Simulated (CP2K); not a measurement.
## Core excitations of 1,3-dithiolane

Aim: the absorption lines of gas-phase 1,3-dithiolane (S L₂,₃ edge), atom by atom, and how they depend on functional, basis and the core-level correction.

Main program and level: CP2K 2026.2; linear-response TDDFT with core-valence separation, all-electron GAPW.

Report form: the programs' logs are mostly left out.

### 1. The structure

Bond lengths: C1–C2 1.515 Å, C2–S3 1.811 Å, S3–C4 1.811 Å, C1–S5 1.811 Å, C4–S5 1.810 Å, C1–H6 1.096 Å, C1–H7 1.094 Å, C2–H8 1.094 Å, C2–H9 1.096 Å, C4–H10 1.093 Å, C4–H11 1.093 Å. Angles: C1–C2–S3 107.5°, C1–C2–H8 111.0°, C1–C2–H9 111.5°, S3–C2–H8 109.8°, S3–C2–H9 109.2°, H8–C2–H9 107.8°, C2–C1–S5 107.5°, C2–C1–H6 111.5°, C2–C1–H7 111.0°, S5–C1–H6 109.2°, S5–C1–H7 109.8°, H6–C1–H7 107.8°, C2–S3–C4 96.7°, S3–C4–S5 110.7°.

### 2. Geometry

The start structure is a rough guess, built from the bonding pattern.

The input, run.inp:

```
&GLOBAL
  PROJECT mol
  RUN_TYPE GEO_OPT
  PRINT_LEVEL LOW
  PREFERRED_DIAG_LIBRARY SCALAPACK
&END GLOBAL
&MOTION
  &GEO_OPT
    OPTIMIZER BFGS
    MAX_ITER 60
    MAX_FORCE 6.0E-4
    MAX_DR 6.0E-3
    RMS_DR 3.0E-3
  &END GEO_OPT
&END MOTION
&FORCE_EVAL
  &DFT
    BASIS_SET_FILE_NAME BASIS_MOLOPT_UZH
    POTENTIAL_FILE_NAME POTENTIAL_UZH
    CHARGE 0
    &MGRID
      CUTOFF 320
      REL_CUTOFF 40
    &END MGRID
    &SCF
      EPS_SCF 1.0E-6
      MAX_SCF 60
    &END SCF
    &XC
      &XC_FUNCTIONAL PBE
      &END XC_FUNCTIONAL
    &END XC
  &END DFT
  &SUBSYS
    &CELL
      ABC 12 12 12
      PERIODIC XYZ
    &END CELL
    &TOPOLOGY
      &CENTER_COORDINATES
      &END CENTER_COORDINATES
    &END TOPOLOGY
    &COORD
      C    -0.662700    0.991700   -0.198400
      C    -1.129400   -0.411900    0.129000
      S     0.217700   -1.243600    1.008400
      C     1.574700   -0.509400    0.060900
      S     0.973900    0.858100   -0.962200
      H    -0.590300    1.611400    0.702200
      H    -1.354900    1.484100   -0.887800
      H    -2.025100   -0.390700    0.757000
      H    -1.370400   -0.977100   -0.778100
      H     2.340000   -0.142400    0.750100
      H     2.026600   -1.270200   -0.581100
    &END COORD
    &KIND C
      BASIS_SET TZV2P-MOLOPT-PBE-GTH-q4
      POTENTIAL GTH-PBE-q4
    &END KIND
    &KIND S
      BASIS_SET TZV2P-MOLOPT-PBE-GTH-q6
      POTENTIAL GTH-PBE-q6
    &END KIND
    &KIND H
      BASIS_SET TZV2P-MOLOPT-PBE-GTH-q1
      POTENTIAL GTH-PBE-q1
    &END KIND
  &END SUBSYS
&END FORCE_EVAL
```

Run with:

```bash
$ OMP_NUM_THREADS=2 cp2k.psmp -i run.inp -o run.out
```

The job ended after 2.6 min (2 threads of Intel Xeon Platinum 8375C at 2.90GHz (Ice Lake), shared host; peak memory 0.98 GiB; 4.4 min of CPU time).

The optimisation converged. Bond lengths (Å): C1–C2 1.523, C1–S5 1.820, C2–S3 1.820, S3–C4 1.831, C4–S5 1.831, C–H 1.097 to 1.100.

### 3. S L₂,₃ edge, PBEh(45%), aug-cc-pVDZ

One atom of each bonding pattern is excited: S3 (bonded to 2 C), counted 2 times.

The input, run.inp:

```
&GLOBAL
  PROJECT mol
  RUN_TYPE ENERGY
  PRINT_LEVEL LOW
  PREFERRED_DIAG_LIBRARY SCALAPACK
&END GLOBAL
&FORCE_EVAL
  &DFT
    BASIS_SET_FILE_NAME EMSL_BASIS_SETS
    POTENTIAL_FILE_NAME POTENTIAL
    AUTO_BASIS RI_XAS MEDIUM
    CHARGE 0
    &MGRID
      CUTOFF 300
      REL_CUTOFF 50
      NGRIDS 5
    &END MGRID
    &QS
      METHOD GAPW
    &END QS
    &POISSON
      PERIODIC NONE
      PSOLVER WAVELET
    &END POISSON
    &SCF
      SCF_GUESS ATOMIC
      EPS_SCF 1.0E-07
      MAX_SCF 60
    &END SCF
    &RELATIVISTIC
      METHOD ZORA
      ZORA_TYPE MP
      TRANSFORMATION ATOM
    &END RELATIVISTIC
    &XC
      &XC_FUNCTIONAL
        &HYB_GGA_XC_PBEH
          _BETA 0.45
        &END HYB_GGA_XC_PBEH
      &END XC_FUNCTIONAL
      &HF
        FRACTION 0.45
        &MEMORY
          MAX_MEMORY 3600
        &END MEMORY
      &END HF
    &END XC
    &XAS_TDP
      &DONOR_STATES
        DEFINE_EXCITED BY_INDEX
        ATOM_LIST 3
        STATE_TYPES 2p
        N_SEARCH 13
        LOCALIZE
      &END DONOR_STATES
      TAMM_DANCOFF T
      N_EXCITED 16
      EXCITATIONS RCS_SINGLET
      EXCITATIONS RCS_TRIPLET
      SOC
      GRID S 150 200
      &KERNEL
        RI_REGION 3
        &XC_FUNCTIONAL
          &HYB_GGA_XC_PBEH
            _BETA 0.45
          &END HYB_GGA_XC_PBEH
        &END XC_FUNCTIONAL
        &EXACT_EXCHANGE
          FRACTION 0.45
        &END EXACT_EXCHANGE
      &END KERNEL
    &END XAS_TDP
    &LOCALIZE
    &END LOCALIZE
  &END DFT
  &SUBSYS
    &CELL
      ABC 13 13 13
      PERIODIC NONE
    &END CELL
    &TOPOLOGY
      &CENTER_COORDINATES
      &END CENTER_COORDINATES
    &END TOPOLOGY
    &COORD
      C    -0.666462    0.998379   -0.194725
      C    -1.135249   -0.414841    0.125245
      S     0.210155   -1.236168    1.034749
      C     1.581400   -0.511579    0.061221
      S     0.964868    0.855580   -0.989306
      H    -0.605559    1.610306    0.714676
      H    -1.325923    1.496550   -0.920098
      H    -2.010831   -0.417503    0.790596
      H    -1.380312   -0.967010   -0.791595
      H     2.336376   -0.153924    0.772224
      H     2.031537   -1.259789   -0.602986
    &END COORD
    &KIND C
      BASIS_SET aug-cc-pVDZ
      POTENTIAL ALL
    &END KIND
    &KIND S
      BASIS_SET aug-cc-pVDZ
      POTENTIAL ALL
    &END KIND
    &KIND H
      BASIS_SET aug-cc-pVDZ
      POTENTIAL ALL
    &END KIND
  &END SUBSYS
&END FORCE_EVAL
```

Wall time 82 s (2 threads); peak memory 1.8 GiB.

177 basis functions. The leading line of an atom is its first one with 35 % of the strongest within 2.5 eV of its lowest line over the strength cut. The first lines with a strength over 0.0003, states within 0.01 eV together:

| atom | energy (eV) | states | strength, one atom |
| --- | --- | --- | --- |
| S3 (bonded to 2 C), 2 alike | 163.25 | 1 | 0.0014 |
|  | 163.53 | 1 | 0.0012 |
|  | 164.33 | 1 | 0.0011 |
|  | 164.59 | 1 | 0.0028 |
|  | 164.75 | 1 | 0.0005 |
|  | 164.77 | 1 | 0.0020 |
|  | 164.91 | 1 | 0.0061 |

Broadened with Gaussians of full width 0.5 eV, alike atoms added (oscillator strength per eV; rows of zeros left out):

| E (eV) | sum |
| --- | --- |
| 163.00 | 0.003 |
| 163.25 | 0.007 |
| 163.50 | 0.007 |
| 163.75 | 0.003 |
| 164.00 | 0.002 |
| 164.25 | 0.008 |
| 164.50 | 0.021 |
| 164.75 | 0.038 |
| 165.00 | 0.033 |
| 165.25 | 0.012 |
| 165.50 | 0.008 |
| 165.75 | 0.019 |
| 166.00 | 0.030 |
| 166.25 | 0.020 |
| 166.50 | 0.009 |
| 166.75 | 0.009 |
| 167.00 | 0.010 |
| 167.25 | 0.008 |
| 167.50 | 0.006 |
| 167.75 | 0.006 |
| 168.00 | 0.008 |
| 168.25 | 0.013 |
| 168.50 | 0.014 |
| 168.75 | 0.008 |
| 169.00 | 0.005 |
| 169.25 | 0.006 |
| 169.50 | 0.007 |
| 169.75 | 0.005 |

### 4. GW2X correction, S L₂,₃ edge

Changed: GW2X switched on. The orbitals of the earlier run with this functional and basis are copied in, so most of the SCF is skipped.

Edit run.inp of step 3 so:

```diff
@@ -25,3 +25,3 @@
     &SCF
-      SCF_GUESS ATOMIC
+      SCF_GUESS RESTART
       EPS_SCF 1.0E-07
@@ -72,2 +72,4 @@
       &END KERNEL
+      &GW2X
+      &END GW2X
     &END XAS_TDP
```

It took 35 s on 2 threads; peak memory 1.8 GiB; 56 s of CPU time.

The closing ENERGY line (-915.283 Ha) differs from the SCF total energy (-917.115 Ha); it is printed after the GW2X step and isn't used here.

The lowest line over the strength cut lies at 166.40 eV, against 163.25 eV (PBEh(45%), aug-cc-pVDZ).

Core ionisation energies at this level: S3 170.44/170.54/171.59 eV; the 2p½ level lies 1.11 eV above the 2p3/2 pair.

### 5. Another functional, S L₂,₃ edge

Changed: functional from PBEh(45%) to PBE0.

Edit run.inp of step 3 so:

```diff
@@ -37,3 +37,2 @@
         &HYB_GGA_XC_PBEH
-          _BETA 0.45
         &END HYB_GGA_XC_PBEH
@@ -41,3 +40,3 @@
       &HF
-        FRACTION 0.45
+        FRACTION 0.25
         &MEMORY
@@ -65,3 +64,2 @@
           &HYB_GGA_XC_PBEH
-            _BETA 0.45
           &END HYB_GGA_XC_PBEH
@@ -69,3 +67,3 @@
         &EXACT_EXCHANGE
-          FRACTION 0.45
+          FRACTION 0.25
         &END EXACT_EXCHANGE
```

The job ended after 77 s (2 threads; peak memory 1.8 GiB; 2.2 min of CPU time).

The lowest line over the strength cut lies at 159.44 eV, against 163.25 eV (PBEh(45%), aug-cc-pVDZ).

### 6. Another basis, S L₂,₃ edge

Changed: basis from aug-cc-pVDZ to 6-31G*.

Edit run.inp of step 3 so:

```diff
@@ -99,3 +99,3 @@
     &KIND C
-      BASIS_SET aug-cc-pVDZ
+      BASIS_SET 6-31G*
       POTENTIAL ALL
@@ -103,3 +103,3 @@
     &KIND S
-      BASIS_SET aug-cc-pVDZ
+      BASIS_SET 6-31G*
       POTENTIAL ALL
@@ -107,3 +107,3 @@
     &KIND H
-      BASIS_SET aug-cc-pVDZ
+      BASIS_SET 6-31G*
       POTENTIAL ALL
```

Wall time 50 s (2 threads); peak memory 1.2 GiB.

The lowest line over the strength cut lies at 162.81 eV, against 163.25 eV (PBEh(45%), aug-cc-pVDZ).

| atom | energy (eV) | states | strength, one atom |
| --- | --- | --- | --- |
| S3 (bonded to 2 C), 2 alike | 162.81 | 1 | 0.0020 |
|  | 163.10 | 1 | 0.0016 |
|  | 163.89 | 1 | 0.0017 |
|  | 164.20 | 1 | 0.0039 |

### 7. A changed run, S L₂,₃ edge

In this try the input is made faulty on purpose, to show what that does.

Edit run.inp of step 3 so:

```diff
@@ -27,3 +27,3 @@
       EPS_SCF 1.0E-07
-      MAX_SCF 60
+      MAX_SCF 3
     &END SCF
```

Wall time 30 s (2 threads); peak memory 1.6 GiB.

The fault put into the input: the SCF is cut at three steps.

### 8. The S L₂,₃ edge level by level

| level | exact exchange (%) | S3 (eV) |
| --- | --- | --- |
| PBE0 | 25 | 159.5 |
| PBEh(45%) | 45 | 163.4 |
| PBEh(45%) + GW2X | 45 | 166.5 |

First maxima of the broadened partial spectra.

### 9. Results

* S L₂,₃ edge, leading lines, PBEh(45%) + GW2X: S3 167.73 eV

What this shows: Lines are vertical, at one geometry, with no vibrational structure. GW2X ionisation energies and lines can be off by 1 to 2 eV either way, and a good line position may hide errors that cancel. Rydberg lines, and the discretised continuum above threshold, depend on the basis and the box.

[Logs are printed without paths, hosts, clocks, repeated set-up lines and the standing remarks that a program may print on its own settings, such as how far it seeks lower states.]

[Hosts, paths, dates, database ids (printed as entryN), source tags and the programs' standing remarks are cut or masked in the printed files.]
